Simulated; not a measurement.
# TlBr (model cell, started as wurtzite): from the cell to its phonons, part 2 of 2

Aim: the phonons of TlBr (model cell, started as wurtzite) at a cell relaxed beforehand at this level. After the zone centre comes a 2×2×2 q mesh on a 8×8×6 k mesh.

DFT PBEsol, scalar-relativistic, plane waves, PAW; PAW set soft_1.

So far. Step 2 (Linear response at the zone centre): Before it was imposed, the acoustic sum rule was missed by 4.9e-5 eV/Å² and the charge sum rule by 0.0036 e. Small misses are needed for a sound result but don't prove that mesh and cutoff are converged. The lowest optical mode is real, 18.4 cm⁻¹.

The structure was built from a prototype and need not be the compound's stable phase.

## (3) The dispersion

Stability and thermal properties need the whole zone. Linear response on a 2×2×2 q mesh gives force constants as far as a supercell of that size would, and the tensors from the zone-centre run are typed in so that the long-range dipole term is interpolated apart.

input.yaml

```yaml
crystal:
  lattice:
    - [5.5531364649, -3.0183e-06, 0.0]
    - [-2.7765656185, 4.8091587584, 0.0]
    - [0.0, 0.0, 6.5312739446]
  atoms:
    - { symbol: Tl, position: [0.3333333333, 0.6666666667, -0.0624969304] }
    - { symbol: Tl, position: [0.6666666667, 0.3333333333, 0.4375030696] }
    - { symbol: Br, position: [0.3333333333, 0.6666666667, 0.4374969304] }
    - { symbol: Br, position: [0.6666666667, 0.3333333333, 0.9374969304] }
kpoints:
  mp_grid: { grid: [8, 8, 6] }
hamiltonian:
  xc: pbesol
  pseudopotentials: { kind: paw, paw: { folder: soft_1 }, xc_functional: pbe }
scf:
  occupations: { method: fixed }
output:
  eigenvalues: true
phonons:
  method: dfpt
  qmesh: [2, 2, 2]
  temperatures: { t_max: 1000, t_step: 50 }
  qpath:
    path:
      - [[0.0, 0.0, 0.0], [0.5, 0.0, 0.0], [0.33333333, 0.33333333, 0.0], [0.0, 0.0, 0.0], [0.0, 0.0, 0.5], [0.5, 0.0, 0.5], [0.33333333, 0.33333333, 0.5], [0.0, 0.0, 0.5]]
      - [[0.5, 0.0, 0.5], [0.5, 0.0, 0.0]]
      - [[0.33333333, 0.33333333, 0.5], [0.33333333, 0.33333333, 0.0]]
    npoints: 10
  non_analytic_term:
    high_frequency_dielectric_tensor: [[3.6448, 0.0, 0.0], [0.0, 3.6448, 0.0], [0.0, 0.0, 4.5899]]
    born_effective_charges:
      - { species: Tl, tensor: [[1.474, 0.0, 0.0], [0.0, 1.474, 0.0], [0.0, 0.0, 2.0471]] }
      - { species: Tl, tensor: [[1.474, 0.0, 0.0], [0.0, 1.474, 0.0], [0.0, 0.0, 2.0471]] }
      - { species: Br, tensor: [[-1.474, 0.0, 0.0], [0.0, -1.474, 0.0], [0.0, 0.0, -2.0471]] }
      - { species: Br, tensor: [[-1.474, 0.0, 0.0], [0.0, -1.474, 0.0], [0.0, 0.0, -2.0471]] }
    source: "zone-centre run at this cell"
```

Run with:

```bash
dft run input.yaml --threads 4 --pin off --max-ram 10240MiB --backend cpu --events-out ev --progress --plain --runs-dir out
```

Numbers of over 12 decimals in the logs are rounded to 6 here.

What it wrote:

```text
[...]
Warning: phonons: the dynamical matrix that this run interpolates holds no multipole term above the dipole-dipole one, and a site of this crystal is no centre of inversion, so its interpolated transverse optical and acoustic branches and sound speeds can stay off near Gamma, and the density of states and the thermodynamics with them. What a run solves at a wave vector of phonons.qpoints, Gamma apart, where the deck admits one, is free of this, and under fd what a larger phonons.supercell samples
[...]
Crystal: 4 atoms, lattice volume = 174.424 Å³
Basis set: ecut = 420 eV, 3405 PW (Γ), exchange–correlation on 80×80×96 points (8 copies of the dense FFT grid, shifted against one another)
Bands: 24, of which v1, the nominal top of the filled ones, is band 20 counted from 1 (19 counted from 0)
Symmetry: 24 space group operations
k-points: 40 of 384
[...]
SCF iter   1: F=—  HF=-28072.066154 eV  |F-HF|=—  |Δ(HF+E_count)|=         —  Δρ=2.59e-2  dr2=2.34e0  ethr=3.10e-3  ⟨swp⟩=4.5  Hψ=3525  notcnv=0  defer=43
[...]
SCF iter  11: F=-28071.205673 eV  HF=-28071.205673 eV  |F-HF|=3.64e-12  |Δ(HF+E_count)|=  1.56e-10  Δρ=1.81e-8  dr2=5.96e-13  ethr=1.00e-12  ⟨swp⟩=8.9  Hψ=5697  notcnv=0
SCF 1 converged in 11 iterations: F = -28071.205673 eV  dr2 = 5.96e-13
[...]
NSCF: frozen V_eff on 40 k-points
[...]
DFPT response loops at q = (0, 0, 0) (fractional): preconditioner auto → none (the input reference at scf.mixing.eps_inf says where Resta's filter doesn't serve); β = 0.50; Broyden in place of MSR1
[...]
SCF converged after 11 iterations
Free energy (F): -28071.205673 eV
[...]
Internal energy: -28071.205673 eV  (E = F + TS)
E sigma→0 (E₀):  -28071.205673 eV
Fermi energy:    2.306912 eV
[...]
--- Band table (eV; the first three rows and the last of 40) ---
  k-point 0: bands = [... 16 lower, 0.2004, 0.6616, 0.7271, 0.7271, 6.3022, 6.3022, 6.8858, 6.8858]
  k-point 1: bands = [... 16 lower, 0.2396, 0.6974, 0.6974, 0.9566, 6.2661, 6.2661, 6.7705, 6.7705]
  k-point 2: bands = [... 16 lower, 0.6111, 0.6111, 0.8588, 1.4897, 6.2340, 6.2340, 6.5246, 6.5246]
  k-point 39: bands = [... 16 lower, 0.9350, 0.9350, 2.3069, 2.3069, 5.1879, 5.1879, 6.8568, 6.8568]
--- Phonons (Γ-DFPT): 4 representative perturbations + reference (Σ response iterations 12) ---
  ASR residual: 6.785e-5 → 0.000e0 eV/Å²; symmetrization residual: 4.888e-5 eV/Å²
  ASR residual per site (eV/Å²): 6.79e-5 6.79e-5 1.27e-5 1.27e-5
[...]
--- Phonons (arbitrary-q DFPT): 4 irreducible q on the 2×2×2 mesh ---
  q = [0.0000, 0.0000, 0.0000] (star 1, of the zone-centre solve; hermiticity 7.39e-5, symmetrization 5.63e-6): -0.00 0.00 0.00 18.37 18.37 30.01 54.90 58.77 72.39 72.39 76.47 76.47
  q = [0.0000, 0.0000, -0.5000] (star 1, 4 solved perturbations in 352 linear systems a pass and spin channel, the states on 136 of 384 k-point pairs; hermiticity 3.95e-5, symmetrization 1.87e-6): 14.42 14.42 14.42 14.42 50.49 50.49 75.76 75.76 75.76 75.76 93.23 93.23
[...]
sum rule: each row above includes the acoustic sum rule's correction from the zone centre's row sums; it moved no ω² by more than (0.30 cm⁻¹)²
  mesh force constants: q→R imaginary residual 2.77e-17; ASR residual 6.785e-5 → 0.000e0 eV/Å²; symmetrization residual 1.554e-15 eV/Å²
  interpolated dispersion: 94 rows × 12 modes
  density of states and harmonic sums: on the 14×14×10 q-mesh, interpolated from the force constants of a 2×2×2 supercell (with the dipole–dipole term of supplied tensors)
  largest difference from the sums on the solved wave vectors: F 3.90e-2 eV, S 7.12e-5 and C_V 3.22e-5 eV/K
  zero-point energy: 0.039950 eV/cell   skipped modes (ω ≤ 0): 3   left out of the sums: 1.28e-4 of the cell's modes: C_V's classical limit lies that fraction below 3 k_B per atom; for a crystal, a wire or a layer, F and S can be off by more, and a phonons.interpolated_qmesh denser along its periods is the remedy for the sampling
```

The job ended after 3.8 min (4 threads of Arm Neoverse V1, shared host; peak memory 1.5 GiB; 15 min of CPU time).

This step gave:

* sum-rule residual before enforcement: 6.79e-5 eV/Å²
* lowest frequency on the path: 0 cm⁻¹
* highest frequency on the path or at a solved wavevector: 111.5 cm⁻¹
* mean frequency: 53.7 cm⁻¹
* Debye temperature (second moment): 110 K
* logarithmic mean frequency: 46.4 cm⁻¹
* lowest mode on the q mesh (acoustic modes at Γ apart): 5.01 cm⁻¹
* zero-point energy per atom: 9.99 meV
* heat capacity at 300 K: 24.77 J/(mol atoms K)
* vibrational entropy at 300 K: 62.49 J/(mol atoms K)

Frequencies (cm⁻¹) solved at each irreducible wavevector; negative means imaginary. Frequencies by wavevector, by row:

```tsv
q in reciprocal lattice units	star	mode 1	mode 2	mode 3	mode 4	mode 10	mode 11	mode 12
0 0 0	1	0	0	0	18.4	72.4	76.5	76.5
0 0 -0.5	1	14.4	14.4	14.4	14.4	75.8	93.2	93.2
0 -0.5 0	3	5	18.5	19.4	24.3	66	79.3	88.3
0 -0.5 -0.5	3	16.4	16.4	36.9	36.9	73.2	95	95
```

Interpolated from a 2×2×2 q mesh, with the LO-TO term (at Γ the limit along the path; where Γ stands inside the path, tables give the limit on arrival). The phonon branches at the labelled points (cm⁻¹):

```tsv
point	branch 1	branch 2	branch 3	branch 4	branch 9	branch 10	branch 11	branch 12
Γ	0	0	0	18	72	72	76	108
halfway	3	12	19	28	67	72	74	100
M	5	18	19	24	63	66	79	88
halfway	19	20	24	31	64	69	76	84
K	22	22	29	42	69	69	72	80
halfway	12	13	27	27	68	69	77	96
Γ	0	0	0	18	72	72	76	108
halfway	8	8	18	18	74	76	76	107
A	14	14	14	14	76	76	93	93
halfway	16	16	33	33	73	73	96	96
L	16	16	37	37	73	73	95	95
halfway	27	27	36	36	74	74	93	93
H	34	34	37	37	76	76	92	92
halfway	21	21	34	34	73	73	96	96
A	14	14	14	14	76	76	93	93
jump to L	16	16	37	37	73	73	95	95
halfway	11	19	33	36	67	69	84	91
M	5	18	19	24	63	66	79	88
jump to H	34	34	37	37	76	76	92	92
halfway	32	32	32	40	73	79	80	80
K	22	22	29	42	69	69	72	80
```

Tetrahedra on a 14×14×10 mesh, mean over bins of 1 cm-1. Interpolated from a 2×2×2 q mesh. Table of phonon density of states by wavenumber; read off at these points:

```tsv
wavenumber (cm⁻¹)	phonon density of states (1/cm⁻¹/cell)
0.5	3.1e-4
3.5	0.011
6.5	0.0312
9.5	0.0480
12.5	0.0654
15.5	0.0958
18.5	0.170
19.5	0.192
21.5	0.154
24.5	0.127
27.5	0.150
30.5	0.148
33.5	0.168
36.5	0.277
39.5	0.0373
42.5	0.0448
45.5	0.0665
48.5	0.131
51.5	0.125
54.5	0.115
57.5	0.127
60.5	0.177
63.5	0.186
65.5	0.278
66.5	0.274
69.5	0.284
72.5	0.364
75.5	0.156
78.5	0.102
81.5	0.0540
84.5	0.0499
87.5	0.0596
90.5	0.0853
93.5	0.0989
96.5	0.0660
99.5	0.0405
102.5	0.0271
105.5	0.0175
108.5	0.00526
111.5	0
```

The partial phonon density of states has structure finer than the step of the table below, so its rows give means over 5 cm⁻¹, whole bins alone (the curve runs from -10 to 124 cm⁻¹). Peaks (cm⁻¹: height): Br 20.3: 0.0498, 71.7: 0.215, 92.8: 0.0867; Tl 34.7: 0.172, 50.7: 0.114, 67.5: 0.0770.

Phonopy on the run's constants, 11x11x9 mesh, Gaussian sigma 2.0 cm-1. Interpolated from a 2×2×2 q mesh. The partial phonon density of states by wavenumber; means over each step; values in 1/cm⁻¹/cell:

```tsv
wavenumber (cm⁻¹)	Br	Tl
-5	3.0e-5	7.9e-5
0	0.00129	0.00296
5	0.00728	0.0159
10	0.0161	0.0349
15	0.0313	0.0678
20	0.0481	0.105
25	0.0386	0.0975
30	0.0312	0.124
35	0.0199	0.157
40	0.0104	0.0616
45	0.0125	0.0599
50	0.0193	0.108
55	0.0315	0.0904
60	0.0895	0.0589
65	0.162	0.0637
70	0.204	0.0719
75	0.158	0.0401
80	0.0717	0.00940
85	0.0512	0.00421
90	0.0694	0.00613
95	0.0728	0.00809
100	0.0361	0.00727
105	0.0152	0.00445
110	0.00325	0.00110
115	9.3e-5	3.4e-5
120	0	0
```

Harmonic thermodynamic functions per atom, from the density of states. Interpolated from a 2×2×2 q mesh. Thermodynamic functions, by row:

```tsv
T (K)	F_vib (meV/atom)	S (J/mol-atom/K)	C_V (J/mol-atom/K)
0	9.99	0	0
50	5.25	20.42	20.06
100	-9.66	35.73	23.52
200	-56.31	52.48	24.57
300	-116.2	62.49	24.77
400	-184.9	69.62	24.85
500	-260	75.17	24.88
600	-340.3	79.71	24.9
700	-425	83.55	24.91
800	-513.4	86.88	24.92
900	-604.9	89.81	24.92
1000	-699.4	92.44	24.93
```

Harmonic mean-square displacement, third of the trace. Interpolated from a 2×2×2 q mesh. Mean square displacements, by row:

```tsv
T (K)	Tl1 U_eq (Å²)	Tl2 U_eq (Å²)	Br3 U_eq (Å²)	Br4 U_eq (Å²)
0	0.00273	0.00273	0.00437	0.00437
100	0.0219	0.0219	0.02674	0.02674
300	0.06518	0.06518	0.07889	0.07889
600	0.1303	0.1303	0.1575	0.1575
```

Symmetry leaves 4 wavevectors to solve. The lowest mode among them, the acoustic zeros apart, lies at q = (0, -0.5, 0) and is real, 5.0 cm⁻¹.

## (4) Another isotope, element Br, natural mass 79.904 amu

An isotope changes the mass and not the force constants, so no new electronic calculation is needed; the shifts show which modes move this element.

The same force constants with the mass of Br changed from 79.904 to 80.916 u (phonopy, no LO-TO term). Both lists are sorted by frequency; levels can cross, so a row need not hold one and the same mode. Modes under 3 cm⁻¹ are left out. Isotope shifts, by row, the first 40 of 45 rows:

```tsv
q	rank	natural mass (cm⁻¹)	changed mass (cm⁻¹)
0 0 0	4	18.37	18.33
0 0 0	5	18.37	18.33
0 0 0	6	30.01	29.94
0 0 0	7	54.9	54.69
0 0 0	8	58.77	58.51
0 0 0	9	72.39	72.08
0 0 0	10	72.39	72.08
0 0 0	11	76.47	76.12
0 0 0	12	76.47	76.12
0 0 -0.5	1	14.42	14.4
0 0 -0.5	2	14.42	14.4
0 0 -0.5	3	14.42	14.4
0 0 -0.5	4	14.42	14.4
0 0 -0.5	5	50.49	50.47
0 0 -0.5	6	50.49	50.47
0 0 -0.5	7	75.76	75.42
0 0 -0.5	8	75.76	75.42
0 0 -0.5	9	75.76	75.42
0 0 -0.5	10	75.76	75.42
0 0 -0.5	11	93.23	92.69
0 0 -0.5	12	93.23	92.69
0 -0.5 0	1	5.01	5
0 -0.5 0	2	18.46	18.43
0 -0.5 0	3	19.42	19.37
0 -0.5 0	4	24.3	24.25
0 -0.5 0	5	49.88	49.84
0 -0.5 0	6	55.4	55.4
0 -0.5 0	7	57.97	57.72
0 -0.5 0	8	59.85	59.58
0 -0.5 0	9	62.78	62.56
0 -0.5 0	10	65.97	65.7
0 -0.5 0	11	79.29	78.79
0 -0.5 0	12	88.3	87.82
0 -0.5 -0.5	1	16.44	16.4
0 -0.5 -0.5	2	16.44	16.4
0 -0.5 -0.5	3	36.87	36.87
0 -0.5 -0.5	4	36.87	36.87
0 -0.5 -0.5	5	59.93	59.9
0 -0.5 -0.5	6	59.93	59.9
0 -0.5 -0.5	7	65.69	65.44
```

A mode of this element alone would shift by -0.63 %. The highest zone-centre frequency without the field goes from 76.5 to 76.1 cm⁻¹ (-0.5 %).

## (5) Isotope substitution, element Tl, natural mass 204.38 amu

The same for Tl, from 204.38 to 202.97 u.

The same force constants with the mass of Tl changed from 204.380 to 202.972 u (phonopy, no LO-TO term). Both lists are sorted by frequency; levels can cross, so a row need not hold one and the same mode. Modes under 3 cm⁻¹ are left out. Isotope shifts, by row, the first 40 of 45 rows:

```tsv
q	rank	natural mass (cm⁻¹)	changed mass (cm⁻¹)
0 0 0	4	18.37	18.41
0 0 0	5	18.37	18.41
0 0 0	6	30.01	30.08
0 0 0	7	54.9	54.97
0 0 0	8	58.77	58.83
0 0 0	9	72.39	72.47
0 0 0	10	72.39	72.47
0 0 0	11	76.47	76.54
0 0 0	12	76.47	76.54
0 0 -0.5	1	14.42	14.46
0 0 -0.5	2	14.42	14.46
0 0 -0.5	3	14.42	14.46
0 0 -0.5	4	14.42	14.46
0 0 -0.5	5	50.49	50.66
0 0 -0.5	6	50.49	50.66
0 0 -0.5	7	75.76	75.83
0 0 -0.5	8	75.76	75.83
0 0 -0.5	9	75.76	75.83
0 0 -0.5	10	75.76	75.83
0 0 -0.5	11	93.23	93.26
0 0 -0.5	12	93.23	93.26
0 -0.5 0	1	5.01	5.02
0 -0.5 0	2	18.46	18.5
0 -0.5 0	3	19.42	19.46
0 -0.5 0	4	24.3	24.36
0 -0.5 0	5	49.88	50.03
0 -0.5 0	6	55.4	55.59
0 -0.5 0	7	57.97	58.03
0 -0.5 0	8	59.85	59.91
0 -0.5 0	9	62.78	62.88
0 -0.5 0	10	65.97	66.05
0 -0.5 0	11	79.29	79.29
0 -0.5 0	12	88.3	88.34
0 -0.5 -0.5	1	16.44	16.47
0 -0.5 -0.5	2	16.44	16.47
0 -0.5 -0.5	3	36.87	37
0 -0.5 -0.5	4	36.87	37
0 -0.5 -0.5	5	59.93	60.12
0 -0.5 -0.5	6	59.93	60.12
0 -0.5 -0.5	7	65.69	65.78
```

A mode of this element alone would shift by +0.35 %. The highest zone-centre frequency without the field goes from 76.5 to 76.5 cm⁻¹ (+0.1 %).

## (6) Outcome

* space group (within 0.01 Å): P6_3/mmc
* volume per atom: 43.6 Å³
* gap on the k-mesh: 2.88 eV
* highest optical mode at the zone centre (no LO-TO term): 76.5 cm⁻¹
* top of the zone-centre spectrum with the field: 111 cm⁻¹
* lowest optical zone-centre mode: 18.4 cm⁻¹
* mean high-frequency dielectric constant: 3.96
* mean static dielectric constant: 10.4
* largest Born charge (third of the trace): 1.67 e
* lowest mode on the q mesh (acoustic modes at Γ apart): 5.0 cm⁻¹
* highest frequency on the path or at a solved wavevector: 112 cm⁻¹
* zero-point energy per atom: 9.99 meV
* heat capacity at 300 K: 24.8 J/(mol atoms K)
* vibrational entropy at 300 K: 62.5 J/(mol atoms K)
* Debye temperature (second moment): 110 K
* imaginary modes on the 2×2×2 q mesh: none

In words: The structure is a minimum as far as tested: no mode is imaginary at the 4 irreducible wavevectors of the 2×2×2 mesh, and the softest away from the acoustic zeros lies at 5 cm⁻¹. Without the field, the optical modes at Γ span 18 to 76 cm⁻¹. The highest mode in this list at Γ, 76.5 cm⁻¹, is mostly motion of Br (72 % of the kinetic energy). With the macroscopic field of the longitudinal modes the top of the zone-centre spectrum lies at 111 cm⁻¹, against 76 cm⁻¹ without it. Lattice motion raises the mean dielectric constant from 3.960 to 10.36. The strongest infrared line is at 76 cm⁻¹. Averaged over orientations, the strongest Raman line at 532 nm and 300 K is at 72 cm⁻¹. The relaxed cell left the space group of the starting entry, even within 0.1 Å, so it may not be the phase that the entry, or a measurement on it, describes. The program warns that the interpolation holds no quadrupole term, so branches close to Γ can be off in this crystal. Spin-orbit coupling is left out, which can matter for the heavy elements here. The PAW files were made for PBE and serve the other functionals too. The starting cell was built on a prototype and not taken from a measurement, so the phase need not exist. These are harmonic frequencies at zero temperature: anharmonic shifts, linewidths and thermal expansion are left out.

[Logs are printed without paths, hosts, clocks, repeated set-up lines and the standing remarks that a program may print on its own settings, such as how far it seeks lower states.]

[Hosts, paths, dates, database ids (printed as entryN), source tags and the programs' standing remarks are cut or masked in the printed files.]
